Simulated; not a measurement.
A series of runs on MgBrF (1T monolayer (Janus)).

The cell holds 3 atoms: 1 Mg, 1 F and 1 Br. Cell: a = 3.414 Å, b = 3.414 Å, c = 28.000 Å, α = 90.0°, β = 90.0°, γ = 120.0°. Vacuum lies along c.

```xyz
3
Lattice="3.4138 0.0000 0.0000 -1.7069 2.9564 0.0000 0.0000 0.0000 28.0000" Properties=species:S:1:pos:R:3
Mg    0.0000    0.0000   14.4099
F     0.0000    1.9710   15.2123
Br    1.7069    0.9855   12.7877
```

The structure was relaxed with LDA. The runs that relaxed it are not among those shown. PAW set soft_2, made with PBE.

G0W0 on LDA, 6×6×1 mesh, default PAW files, bands and screening cutoff raised together. Program: an electronic-structure code.

```csv
run,1000 / bands,G0W0 gap (eV)
"702 bands, 105 eV",1.425,5.814
"387 bands, 70 eV",2.584,5.604
"73 bands, 21 eV",13.7,5.380
```

Fit the values against 1000 / bands by a straight line and predict the withheld run, 186 bands, 42 eV (1000 / bands = 5.376). How good is the prediction?

Least squares: the means are x = 5.902 and y = 5.599 eV; Σ(x − x̄)(y − ȳ) = -2.687 and Σ(x − x̄)² = 91.84, so the slope is -0.02926.

G0W0: 5.772 −0.0293 x eV, with an r.m.s. residual of 0.072 eV. It predicts 5.614 eV; the run gave 5.418 eV, a miss of −0.196 eV, 45 % of the range of the series. The form is too simple for this series.

With all rows in place the slope between neighbours lies between -0.1812 and -0.004561, so the series is no line and its intercept is not to be trusted; the two rows nearest to it give 6.072 eV.

Limits: not at the basis limit; coarse mesh for a sheet; no spin-orbit coupling.

[Paths, hosts, dates, memory and timing lines, banners, echoed tables and standing remarks are left out of the program output.]

Measured cost of this study's runs, whether or not they are used above (G0W0, LDA, MgBrF, 3 atoms, k-mesh 6×6×1, cutoff 420 eV, contour deformation), all on 4 threads of Arm Neoverse V1, shared host:

| empty bands | screening cutoff | wall time |
| --- | --- | --- |
| 375 | 70 eV | 2.2 min |
| 174 | 42 eV | 33 s |
| 61 | 21 eV | 11 s |
| 690 | 105 eV | 8.6 min |

[Logs are printed without paths, hosts, clocks, repeated set-up lines and the standing remarks that a program may print on its own settings, such as how far it seeks lower states.]

[Runs of the session that timed out or met a known fault of the program may be left out.]

[Cells called generated may have been cut or substituted from an entry of the Crystallography Open Database or the Materials Project.]

[Hosts, paths, dates, database ids (printed as entryN), source tags and the programs' standing remarks are cut or masked in the printed files.]
